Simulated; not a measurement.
# Sharvin conductance of K (Im-3m)

Aim: how many channels does K (Im-3m) offer at the Fermi level, and how does that depend on direction?

Calculated with an electronic-structure code; plane-wave DFT, PBE, PAW files; ballistic transport by layer matching (Landauer), zero bias.

### 1. Starting point

It takes space group Im-3m (No. 229, cubic). The conventional cell has a = 5.328 Å, b = 5.328 Å, c = 5.328 Å, α = 90.00°, β = 90.00°, γ = 90.00°. Nearest to K lie 8 K at 4.61 Å.

### 2. The bulk crystal

A single point of the primitive cell comes first: the pressure and the density of states show where the cell and the Fermi level stand, and the states by energy give velocity sums over the whole Fermi surface.

input.yaml

```yaml
crystal:
  lattice:
    - [-2.664, 2.664, 2.664]
    - [2.664, -2.664, 2.664]
    - [2.664, 2.664, -2.664]
  atoms:
    - { symbol: K, position: [0.0, 0.0, 0.0] }
hamiltonian:
  xc: pbe
scf:
  occupations: { method: fermi_dirac, width: 0.1 }
kpoints:
  mp_grid: { grid: [11, 11, 11] }
output:
  states_by_energy: { minimum_broadening: 0.025 }
  dos: { projected: false, e_range: [-8, 6], de: 0.05 }
  forces: true
  stress: true
```

Command:

```
> dft run input.yaml --threads 4 --pin off --max-ram 14336MiB --backend cpu --events-out ev --progress --plain --runs-dir out
```

Numbers of over 12 decimals in the logs are rounded to 6 here.

Log:

```text
Engine: dft, aarch64-unknown-linux-gnu
Pseudopotentials: kind: paw
Pseudopotential: K, paw, valence charge 9, recommended cutoff 420 eV (normal), K.paw
Functional definition: PBE
  parameter kappa = 0.804
  parameter beta = 0.066725
  exchange = pbe_x(kappa = kappa, mu = beta*pi^2/3)
  correlation = pbe_c(beta = beta)
Crystal: 1 atoms, lattice volume = 75.625 Å³
Basis set: ecut = 420 eV, 1481 PW (Γ), exchange–correlation on 64×64×64 points (8 copies of the dense FFT grid, shifted against one another)
Bands: 9, of which v1, the nominal top of the filled ones, is band 5 counted from 1 (4 counted from 0)
Symmetry: 48 space group operations
Space group: Im-3m (ITA 229), of the structure as read, at distance tolerance 4.2e-5 Å
k-points: 56 of 1331
Non-local potential: K, projectors of the file, l = 0: 3, l = 1: 2, l = 2: 2
PAW form: soft (Blöchl's): semilocal exchange-correlation on the pseudo side does not see the compensation charge
PAW one-centre angular grid: K, 110 points (default); XC on 64 Gauss nodes
Initial density: superposition of atomic densities (neutral atoms: chi_scale 0, normalization atom), corrected by the library's trained network
Initial wavefunctions: pseudopotential atomic-orbital guess
Functional: x = pbe(κ = 0.804, μ = 0.219515), c = pbe(β = 0.066725)
SCF iter   1: F=—  HF=-1537.796888 eV  |F-HF|=—  |Δ(HF+E_count)|=         —  Δρ=3.24e-4  dr2=4.16e-5  ethr=1.77e-3  ⟨swp⟩=5.1  Hψ=3665  notcnv=0
preconditioner: auto → Kerker (q_TF=auto, 1.913 Å⁻¹)  [metal: Δε(μ)=0.091 eV  Ē_g=4.003 eV  σ=0.100 eV  W_gap=0.22  n_scr=12 (ndim 8)  ℏωp=4.3 eV  f_vac=0.000  D(μ)=0.74/eV (n_scr^D=0)]
SCF iter   2: F=—  HF=-1537.796720 eV  |F-HF|=—  |Δ(HF+E_count)|=   1.68e-4  Δρ=2.48e-4  dr2=4.66e-5  ethr=4.62e-7  ⟨swp⟩=2.3  Hψ=1242  notcnv=0
SCF iter   3: F=—  HF=-1537.796798 eV  |F-HF|=—  |Δ(HF+E_count)|=   7.79e-5  Δρ=9.25e-5  dr2=7.92e-6  ethr=4.62e-7  ⟨swp⟩=2.1  Hψ=717  notcnv=0
SCF iter   4: F=—  HF=-1537.796819 eV  |F-HF|=—  |Δ(HF+E_count)|=   2.10e-5  Δρ=4.11e-5  dr2=9.80e-7  ethr=8.80e-8  ⟨swp⟩=2.0  Hψ=729  notcnv=0
SCF iter   5: F=—  HF=-1537.796819 eV  |F-HF|=—  |Δ(HF+E_count)|=   2.05e-7  Δρ=1.35e-5  dr2=1.19e-7  ethr=1.09e-8  ⟨swp⟩=1.6  Hψ=537  notcnv=0
SCF iter   6: F=-1537.796819 eV  HF=-1537.796819 eV  |F-HF|=9.50e-10  |Δ(HF+E_count)|=   8.07e-9  Δρ=1.10e-6  dr2=1.24e-9  ethr=1.11e-9  ⟨swp⟩=4.3  Hψ=2026  notcnv=0
SCF 1 converged in 6 iterations: F = -1537.796819 eV  dr2 = 1.24e-9
  greatest PAW one-centre occupation: 0.988 electrons in one spin orbital (limit 2), on the K atom at site 0 (counted from 0), in its partial waves of l = 0
NSCF: frozen V_eff on 8 k-points
SCF converged after 6 iterations
Free energy (F): -1537.796819 eV
Harris-Foulkes:  -1537.796819 eV  (|F-HF|=9.50e-10)
Internal energy: -1537.771812 eV  (E = F + TS)
E sigma→0 (E₀):  -1537.784316 eV
Entropy (-TS):   -0.025007 eV (-25.007 meV/atom)
Fermi energy:    1.659315 eV
--- Per-component energies (eV) ---
  E_band       = -143.976023
  E_kinetic    = 252.163921
  E_local      = -760.714160  (includes V_loc(G=0)·N_el)
  E_nonlocal   = 12.914888
  E_hartree    = 271.775834
  E_xc         = -133.733750
  E_vxc        = -163.007151  (∫ρ·V_xc dr)
  E_paw        = -781.839823  (= ΣΔE_a)
  E_vpaw       = -28.885530  (= ΣTr[D̂ρ^β])
  E_aug_tail   = -0.000003  (compensation charges beyond the density's cutoff)
  E_ewald      = -398.338719
  E_smearing   = -0.025007  (= −TS)
  E_closure    = 0.000000  (closes the sum)
  Σ components = -1537.796819   (vs F -1537.796819, Δ=0.00e0)
--- Forces (eV/Å), atoms counted from 1 ---
  atom   1  K     -0.00000000     0.00000000    -0.00000000
  max |Σ_I F_I| component: 6.37e-32 eV/Å
--- Stress (GPa, compression-positive) ---
       -0.078230      -0.000000       0.000000
       -0.000000      -0.078230      -0.000000
        0.000000      -0.000000      -0.078230
  P = ⅓ Tr σ = -0.0782 GPa (-0.782 kbar)
--- Band table (eV; the first three rows and the last of 56) ---
  k-point 0: bands = ["-30.4964", "-13.9486", "-13.9486", "-13.9486", "-0.4680", "5.9048", "5.9048", "5.9048", "6.7852"]
  k-point 1: bands = ["-30.4961", "-13.9536", "-13.9503", "-13.9486", "-0.3676", "5.7478", "5.7748", "5.9827", "6.6160"]
  k-point 2: bands = ["-30.4954", "-13.9667", "-13.9547", "-13.9486", "-0.0714", "5.1592", "5.4823", "6.2135", "6.5542"]
  k-point 55: bands = ["-30.4901", "-13.9928", "-13.9921", "-13.9921", "3.2017", "3.3744", "5.0296", "5.0402", "5.0402"]
```

Wall time 14 s (4 threads of Arm Neoverse V2, shared host); peak memory 0.61 GiB; 55 s of CPU time.

In the SCF lines HF is the Harris–Foulkes energy and dr2 the Hartree energy of the density residual, in eV; the loop may stop once dr2 is under the threshold and the program's other checks hold. Hψ counts applications of the Hamiltonian.

Numbers from this step:

* free energy: -1537.7968 eV
* energy at zero smearing: -1537.7843 eV
* Fermi energy: 1.659 eV
* pressure: -0.07823 GPa

The density of states has structure finer than the step of the table below, so its rows give means over 0.5 eV, whole bins alone (the curve runs from -8 to 2.8 eV). Peaks (eV: height): 0.40: 1.10, 1.45: 1.66.

Cut short of the highest computed levels, where the bands run out. The density of states by energy, zero at the Fermi level; means over each step:

```tsv
energy (eV)	density of states (states/eV a cell)
-2.5	0
-2.0	0.116
-1.5	0.342
-1.0	0.495
-0.5	0.638
0.0	0.807
0.5	0.965
1.0	1.18
1.5	1.49
2.0	1.32
2.5	1.42
```

The pressure of -0.078 GPa shows that this functional would shrink the cell, by an amount that the stiffness sets; the lattice is kept as given.

### 3. Current along the normal of (100)

The cell is set up so that its first two vectors span the (100) plane. A perfect crystal passes every channel, so the count of right-moving states at the Fermi level is the result. The mesh across the current, 14×14, is finer than the density's, because channels open and close sharply across the zone. Energies from -0.27 to 0.27 eV in steps of 0.036 eV cover the slope of the Fermi function at 300 K, so the program can form a conductance.

System of this step: K. The structure is cubic, space group Im-3m (No. 229). The conventional cell has a = 5.328 Å, b = 5.328 Å, c = 5.328 Å, α = 90.00°, β = 90.00°, γ = 90.00°. Nearest to K lie 8 K at 4.61 Å. built on the (1 0 0) plane.

input.yaml

```yaml
crystal:
  lattice:
    - [5.328, 0.0, 0.0]
    - [0.0, 5.328, 0.0]
    - [0.0, 0.0, 5.328]
  atoms:
    - { symbol: K, position: [0.0, 0.0, 0.0] }
    - { symbol: K, position: [0.5, 0.5, 0.5] }
hamiltonian:
  xc: pbe
scf:
  occupations: { method: fermi_dirac, width: 0.1 }
kpoints:
  mp_grid: { grid: [8, 8, 8] }
output:
  transmission:
    leads: [[0, 0]]
    kmesh: [14, 14]
    e_range: [-0.27, 0.27]
    de: 0.036
```

Log:

```text
[...]
Crystal: 2 atoms, lattice volume = 151.249 Å³
Basis set: ecut = 420 eV, 2945 PW (Γ)
Bands: 13, of which v1, the nominal top of the filled ones, is band 9 counted from 1 (8 counted from 0)
Symmetry: 96 space group operations
[...]
k-points: 35 of 512
[...]
SCF iter   1: F=—  HF=-3075.593083 eV  |F-HF|=—  |Δ(HF+E_count)|=         —  Δρ=3.29e-4  dr2=1.01e-4  ethr=1.77e-3  ⟨swp⟩=5.9  Hψ=2866  notcnv=0
[...]
SCF iter   6: F=-3075.592768 eV  HF=-3075.592768 eV  |F-HF|=2.61e-8  |Δ(HF+E_count)|=   3.68e-8  Δρ=5.30e-6  dr2=3.78e-8  ethr=5.56e-10  ⟨swp⟩=3.0  Hψ=1443  notcnv=0
SCF 1 converged in 6 iterations: F = -3075.592768 eV  dr2 = 3.78e-8
[...]
transmission: 28 of 252 steps passed
transmission: 56 of 252 steps passed
[...]
transmission: 252 of 252 steps passed
SCF converged after 6 iterations
Free energy (F): -3075.592768 eV
[...]
Internal energy: -3075.540318 eV  (E = F + TS)
E sigma→0 (E₀):  -3075.566543 eV
Entropy (-TS):   -0.052450 eV (-26.225 meV/atom)
Fermi energy:    1.665548 eV
[...]
--- Band table (eV; the first three rows and the last of 35) ---
  k-point 0: bands = [... 5 lower, -13.9488, -13.9488, -13.9488, -0.4680, 3.3349, 3.3349, 5.0484, 5.0484]
  k-point 1: bands = [... 5 lower, -13.9518, -13.9504, -13.9504, -0.3730, 3.0858, 3.4098, 5.0339, 5.0339]
  k-point 2: bands = [... 5 lower, -13.9600, -13.9549, -13.9549, -0.0925, 2.4465, 3.6335, 5.0138, 5.0138]
  k-point 34: bands = [... 5 lower, -13.9785, -13.9785, -13.9785, 3.1081, 3.1081, 3.1081, 3.1081, 3.1081]
--- Transmission ---
  basis      : 241 plane waves across, 7 finite elements along
  points     : 36, standing for a mesh of 14 x 14
  filling    : by the input's occupations and mesh, since the crystals that have channels conduct as metals do. If one of these is a semiconductor, that mesh has misplaced its level
  energies   : 16 from -0.270000 to 0.270000 eV about the Fermi level, 0.036000 eV apart; the leads are filled to 0.000000 eV, and channels, transmission and decay are at 0.018000 eV
  crystal 0  : K2, at the sites [0, 0], period 5.3280 Å: whole cells are its period
    offset         : up to 0.0000 Å between an atom of the period and one for which it stands
    filled         : 9.8 meV over the level at which it is neutral
    channels       : 1.229592e0 a spin
    conductance    : 3.3356e14 S/m² at 300 K; may be off by some 0.0 % by where its bands' edges are placed, 8.8 % from the k-mesh, 0.3 % from the distance to neutral
    slowest decay  : 0.2211 /Å at (0.5000, 0.4286)
```

It took 1.9 min on 4 threads; peak memory 0.8 GiB; 7.1 min of CPU time.

This step gave:

```yaml
free_energy: -3075.5928 eV
energy_at_zero_smearing: -3075.5665 eV
fermi_energy: 1.666 eV
cell_area: 28.39 Å²
ballistic_conductance_of_the_lead: 3.34e14 S/m²
estimated_errors_of_the_lead_s_conductance: 0, 8.8, 0.3 % (band edges, k-mesh, distance from neutral)
lead_conductance_per_cell: 1.222 G₀
```

Per spin. Table of open channels, zone mean, lead by energy, zero at the Fermi level:

```tsv
energy (eV)	open channels, zone mean, lead
-0.270	1.09
-0.234	1.09
-0.198	1.09
-0.162	1.13
-0.126	1.13
-0.090	1.15
-0.054	1.19
-0.018	1.23
0.018	1.23
0.054	1.23
0.090	1.23
0.126	1.27
0.162	1.33
0.198	1.33
0.234	1.41
0.270	1.41
```

Open channels over k1 and k2. At -0.0180 eV from the Fermi level (the log's summary may quote the solved energy on the other side of it).

Ten even steps from '_' (0.00) to '@' (2.00):
```
__++++++@@@@@@@@@@@@@@++++++
@@++++++++++++++++++++++++++
@@++++++++++++++++++++++++++
@@@@++++++++++++++++++++++@@
@@@@++++++++++++++++++++++@@
@@@@++++++++++++++++++++++@@
@@@@++++++++++++++++++++++@@
@@@@++++++++++++++++++++++@@
@@@@++++++++++++++++++++++@@
@@@@++++++++++++++++++++++@@
@@++++++++++++++++++++++++++
@@++++++++++++++++++++++++++
__++++++@@@@@@@@@@@@@@++++++
____@@@@@@@@@@@@@@@@@@@@@@__
```
Columns: k1 (b1) from -0.5 to 0.429; rows upwards: k2 (b2) from -0.5 to 0.429.

K parallel (0, 0); listed up to 1.5 Å⁻¹. Table of Im kz of the slowest decaying states by energy, zero at the Fermi level:

```tsv
energy (eV)	decay 1 (Å⁻¹)	decay 2 (Å⁻¹)	decay 3 (Å⁻¹)	decay 4 (Å⁻¹)
-0.270	0.698	0.740	1.03	1.07
-0.234	0.694	0.734	1.02	1.07
-0.198	0.690	0.727	1.02	1.06
-0.162	0.686	0.720	1.02	1.06
-0.126	0.683	0.713	1.01	1.06
-0.090	0.679	0.706	1.01	1.05
-0.054	0.675	0.699	1.00	1.05
-0.018	0.671	0.692	1.000	1.04
0.018	0.667	0.684	0.996	1.04
0.054	0.663	0.677	0.991	1.04
0.090	0.659	0.669	0.987	1.03
0.126	0.655	0.662	0.983	1.03
0.162	0.651	0.654	0.979	1.03
0.198	0.646	0.647	0.974	1.02
0.234	0.639	0.642	0.970	1.02
0.270	0.631	0.638	0.966	1.02
```

The program's largest error estimate for it is 8.8 %, from the k-mesh.

By hand: G/A = G0 N/A = 7.748×10⁻⁵ S × 1.222 / 28.39×10⁻²⁰ m² = 0.334×10¹⁵ S/m², with N the thermal mean of the channels per spin.

### 4. Current along the normal of (110)

The cell is set up so that its first two vectors span the (110) plane. A perfect crystal passes every channel, so the count of right-moving states at the Fermi level is the result.

This run holds the same structure in another cell (a 5.328 → 4.614 Å, b 5.328 → 4.614 Å, c 5.328 → 7.535 Å, γ 90.0 → 109.5°).

input.yaml

```yaml
crystal:
  lattice:
    - [4.6141833514, 0.0, 0.0]
    - [-1.5380611171, 4.3502937832, 0.0]
    - [0.0, 0.0, 7.5349298603]
  atoms:
    - { symbol: K, position: [0.0, 0.0, 0.0] }
    - { symbol: K, position: [0.5, 0.5, 0.5] }
hamiltonian:
  xc: pbe
scf:
  occupations: { method: fermi_dirac, width: 0.1 }
kpoints:
  mp_grid: { grid: [9, 9, 6] }
output:
  transmission:
    leads: [[0, 0]]
    kmesh: [18, 18]
    e_range: [-0.27, 0.27]
    de: 0.036
```

Log:

```text
[...]
Crystal: 2 atoms, lattice volume = 151.249 Å³
Basis set: ecut = 420 eV, 2965 PW (Γ)
Bands: 13, of which v1, the nominal top of the filled ones, is band 9 counted from 1 (8 counted from 0)
Symmetry: 16 space group operations
[...]
k-points: 100 of 486
[...]
SCF iter   1: F=—  HF=-3075.594023 eV  |F-HF|=—  |Δ(HF+E_count)|=         —  Δρ=3.26e-4  dr2=9.44e-5  ethr=1.77e-3  ⟨swp⟩=6.1  Hψ=8292  notcnv=0
[...]
SCF iter   6: F=-3075.593572 eV  HF=-3075.593572 eV  |F-HF|=8.49e-9  |Δ(HF+E_count)|=   7.13e-8  Δρ=3.38e-6  dr2=1.35e-8  ethr=5.56e-10  ⟨swp⟩=3.6  Hψ=4640  notcnv=0
SCF 1 converged in 6 iterations: F = -3075.593572 eV  dr2 = 1.35e-8
[...]
transmission: 100 of 910 steps passed
transmission: 190 of 910 steps passed
[...]
transmission: 910 of 910 steps passed
SCF converged after 6 iterations
Free energy (F): -3075.593572 eV
[...]
Internal energy: -3075.542645 eV  (E = F + TS)
E sigma→0 (E₀):  -3075.568109 eV
Entropy (-TS):   -0.050927 eV (-25.463 meV/atom)
Fermi energy:    1.655144 eV
[...]
--- Band table (eV; the first three rows and the last of 100) ---
  k-point 0: bands = [... 5 lower, -13.9488, -13.9488, -13.9487, -0.4680, 2.0952, 2.3217, 4.8018, 5.9047]
  k-point 1: bands = [... 5 lower, -13.9502, -13.9488, -13.9487, -0.3836, 1.4631, 2.9984, 4.8547, 5.7766]
  k-point 2: bands = [... 5 lower, -13.9540, -13.9488, -13.9487, -0.1338, 0.8117, 3.7861, 5.0090, 5.2809]
  k-point 99: bands = [... 5 lower, -13.9807, -13.9712, -13.9712, 2.2886, 2.2886, 3.1873, 3.1873, 4.8670]
--- Transmission ---
  basis      : 173 plane waves across, 10 finite elements along
  points     : 91, standing for a mesh of 18 x 18
[...]
crystal 0  : K2, at the sites [0, 0], period 7.5349 Å: whole cells are its period
[...]
filled         : 1.9 meV under the level at which it is neutral
    channels       : 8.672840e-1 a spin
[...]
slowest decay  : 0.0799 /Å at (-0.4444, 0.4444)
```

Elapsed: 2.4 min, on 4 threads; peak memory 0.63 GiB.

This step gave:

```yaml
free_energy: -3075.5936 eV
energy_at_zero_smearing: -3075.5681 eV
fermi_energy: 1.655 eV
cell_area: 20.07 Å²
ballistic_conductance_of_the_lead: 3.30e14 S/m²
estimated_errors_of_the_lead_s_conductance: 0, 5.1, 0.1 % (band edges, k-mesh, distance from neutral)
lead_conductance_per_cell: 0.8547 G₀
```

Per spin. Table of open channels, zone mean, lead by energy, zero at the Fermi level:

```tsv
energy (eV)	open channels, zone mean, lead
-0.270	0.719
-0.234	0.744
-0.198	0.769
-0.162	0.781
-0.126	0.806
-0.090	0.818
-0.054	0.818
-0.018	0.855
0.018	0.867
0.054	0.873
0.090	0.873
0.126	0.898
0.162	0.935
0.198	0.948
0.234	0.960
0.270	0.972
```

Open channels over k1 and k2. At -0.0180 eV from the Fermi level (the log's summary may quote the solved energy on the other side of it).

Values, 12 rows by 16 columns, each cell a mean:
```
0.04 0.48 1.00 1.00 1.00 1.00 1.00 1.00 1.00 1.00 0.78 0.19 0.00 0.00 0.00 0.00
0.70 1.00 1.00 1.00 1.00 1.00 1.00 1.00 1.00 1.00 1.00 0.85 0.67 0.22 0.00 0.00
1.00 1.00 1.00 1.00 1.00 1.00 1.00 1.00 1.00 1.00 1.00 1.00 1.00 1.00 0.22 0.00
1.00 1.00 1.00 1.00 1.00 1.00 1.00 1.00 1.00 1.00 1.00 1.00 1.00 1.00 0.74 0.07
1.00 1.00 1.00 1.00 1.00 1.00 1.00 1.00 1.00 1.00 1.00 1.00 1.00 1.00 1.00 1.00
1.59 1.00 1.00 1.00 1.00 1.00 1.00 1.00 1.00 1.00 1.00 1.00 1.00 1.00 1.00 1.00
1.00 1.00 1.00 1.00 1.00 1.00 1.00 1.00 1.00 1.00 1.00 1.00 1.00 1.00 1.00 1.00
0.93 0.48 1.00 1.00 1.00 1.00 1.00 1.00 1.00 1.00 1.00 1.00 1.00 1.00 1.00 1.00
0.89 0.00 0.33 1.00 1.00 1.00 1.00 1.00 1.00 1.00 1.00 1.00 1.00 1.00 1.00 1.00
0.89 0.00 0.11 0.63 1.00 1.00 1.00 1.00 1.00 1.00 1.00 1.00 1.00 1.00 1.00 1.00
0.00 0.00 0.00 0.00 0.00 0.44 0.93 1.00 1.00 1.00 1.00 1.00 1.00 1.00 1.00 0.70
0.00 0.00 0.22 0.67 0.67 0.67 0.93 1.00 1.59 1.00 1.00 1.00 1.00 1.00 0.48 0.04
```
Columns: k1 (b1) from -0.5 to 0.444; rows upwards: k2 (b2) from -0.5 to 0.444.

K parallel (0, 0); listed up to 1.5 Å⁻¹. The Im kz of the slowest decaying states by energy, zero at the Fermi level:

```tsv
energy (eV)	decay 1 (Å⁻¹)	decay 2 (Å⁻¹)	decay 3 (Å⁻¹)	decay 4 (Å⁻¹)
-0.270	0.862	1.02	1.06	1.18
-0.234	0.859	1.02	1.06	1.17
-0.198	0.855	1.01	1.06	1.17
-0.162	0.852	1.01	1.05	1.16
-0.126	0.848	1.00	1.05	1.16
-0.090	0.845	0.997	1.05	1.16
-0.054	0.841	0.992	1.04	1.15
-0.018	0.838	0.987	1.04	1.15
0.018	0.834	0.981	1.04	1.15
0.054	0.831	0.976	1.03	1.14
0.090	0.827	0.971	1.03	1.14
0.126	0.823	0.966	1.02	1.13
0.162	0.820	0.960	1.02	1.13
0.198	0.816	0.955	1.02	1.13
0.234	0.812	0.949	1.01	1.12
0.270	0.809	0.944	1.01	1.12
```

The ballistic conductance of the lead is 3.3e14 S/m², 1.1 % under the 3.3e14 S/m² of the last finished run, within the error estimates, leads' steps apart, of 8.8 and 5.1 %.

### 5. Figures of merit

This step: plane-wave DFT, PBE, PAW files; ballistic transport by layer matching (Landauer), zero bias; Drude sums at 300 K from the states by energy.

Numbers from this step:

| Property | Result |
| --- | --- |
| neutral level | -2.63e-4 eV from the run's Fermi level |
| DOS at the Fermi level | 0.7887 states/eV a cell |
| DOS at the Fermi level per atom | 0.7887 states/eV an atom |
| plasma energies | 4.123, 4.123, 4.123 eV |
| r.m.s. Fermi speed | 789864 m/s |
| resistivity × relaxation time, principal values | 2.88e-21, 2.88e-21, 2.88e-21 Ω m s |
| resistivity × relaxation time | 2.88e-21 Ω m s |

Conductivity over relaxation time, 300 K, Cartesian axes of the cell (S/(m s)):

```
347495000000000032768                  -204                   204
                 -204 347495000000000032768                   204
                  204                   204 347495000000000032768
```

The density of states, thermal kernel of 300 K by energy, zero at the neutral level; read off at these points:

```tsv
energy (eV)	density of states, thermal kernel of 300 K (states/eV a cell)
-1.50	0.353
-1.40	0.384
-1.30	0.414
-1.20	0.444
-1.10	0.472
-1.00	0.501
-0.90	0.529
-0.80	0.557
-0.65	0.598
-0.55	0.626
-0.45	0.655
-0.35	0.683
-0.25	0.713
-0.15	0.742
-0.05	0.773
0.00	0.789
0.05	0.805
0.15	0.838
0.25	0.875
0.35	0.920
0.45	0.973
0.55	0.932
0.65	0.919
0.80	1.12
0.90	1.18
1.00	1.23
1.10	1.27
1.20	1.34
1.30	1.42
1.40	1.43
1.50	1.41
```

Table of squared plasma energy, xx = yy = zz by chemical potential, zero at the neutral level:

```tsv
chemical potential (eV)	squared plasma energy, xx = yy = zz (eV²)
-1.50	2.87
-1.40	3.57
-1.30	4.32
-1.20	5.11
-1.10	5.94
-1.00	6.81
-0.90	7.71
-0.80	8.65
-0.65	10.1
-0.55	11.1
-0.45	12.1
-0.35	13.2
-0.25	14.3
-0.15	15.4
-0.05	16.5
0.00	17.0
0.05	17.6
0.15	18.7
0.25	19.7
0.35	20.7
0.45	20.9
0.55	20.1
0.65	19.3
0.80	22.2
0.90	24.7
1.00	24.2
1.10	23.6
1.20	23.7
1.30	24.0
1.40	23.3
1.50	22.1
```

The last column is rho x lambda for a spherical Fermi surface alone. Sharvin, by row:

```tsv
run	G per area (S/m²)	0.75 / (G per area) (Ω m²)
hkl100	3.34e14	2.25e-15
hkl110	3.30e14	2.27e-15
```

[end of part 1 of 2]

[Logs are printed without paths, hosts, clocks, repeated set-up lines and the standing remarks that a program may print on its own settings, such as how far it seeks lower states.]

[Hosts, paths, dates, database ids (printed as entryN), source tags and the programs' standing remarks are cut or masked in the printed files.]
